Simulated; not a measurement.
# Calculated records

## Relaxing random wurtzite alloy of AlN and GaN (72 atoms)

The cell holds 72 atoms: 27 Al, 36 N and 9 Ga. Cell: a = 9.479 Å, b = 9.480 Å, c = 10.104 Å, α = 90.0°, β = 90.0°, γ = 120.0°. It derives from AlN (wurtzite) and GaN, repeated 3×3×2. wurtzite AlN, 3 x 3 x 2 conventional cells, 9 of 36 Al sites given to Ga at random (x = 0.250), lattice by Vegard's rule (a = 3.131 A, c = 5.033 A), displaced by a Gaussian of 0.02 A; then relaxed.

| Property | Result |
| --- | --- |
| method | Kohn-Sham DFT, PBE, PAW (set soft_2), plane waves |
| program | unnamed code |
| settings of one run | cutoff 420 eV, 1×1×1 k-mesh, Gaussian occupations, smearing width 0.05 eV |
| cost | 4 runs, 72 s in all on 4 threads of Arm Neoverse V2, shared host (the runs of this entry) |
| notes | One k-point samples the zone, so gaps and level spacings can miss the band edges. The host structure and its lattice constant were typed by rule, without a check against the phase diagram. |
| energy change in the relaxation | -22.97 meV/atom |
| r.m.s. displacement | 0.049 Å |
| largest displacement | 0.097 Å |
| free energy per atom | -867.5280 eV/atom |
| density | 3.929 g/cm³ |
| pressure | -0.004521 GPa |
| r.m.s. force component | 0.00082 eV/Å |
| spacing of highest filled and lowest empty level | 3.288 eV |
| wall time of the 4 DFT runs | 72 s |

Relaxation lowers the energy by 23.0 meV/atom and moves atoms by 0.049 Å r.m.s.; the r.m.s. force component goes from 0.54 to 8.2e-4 eV/Å, the pressure goes from 4.9 to -0.0045 GPa, and the gap from 3.49 to 3.29 eV. Displacements are taken in the final cell, so they leave out its strain. By the final cutoffs no bond was broken or made. The cell grew by 2.2 % in volume.

[Hosts, paths, dates, database ids (printed as entryN), source tags and the programs' standing remarks are cut or masked in the printed files.]
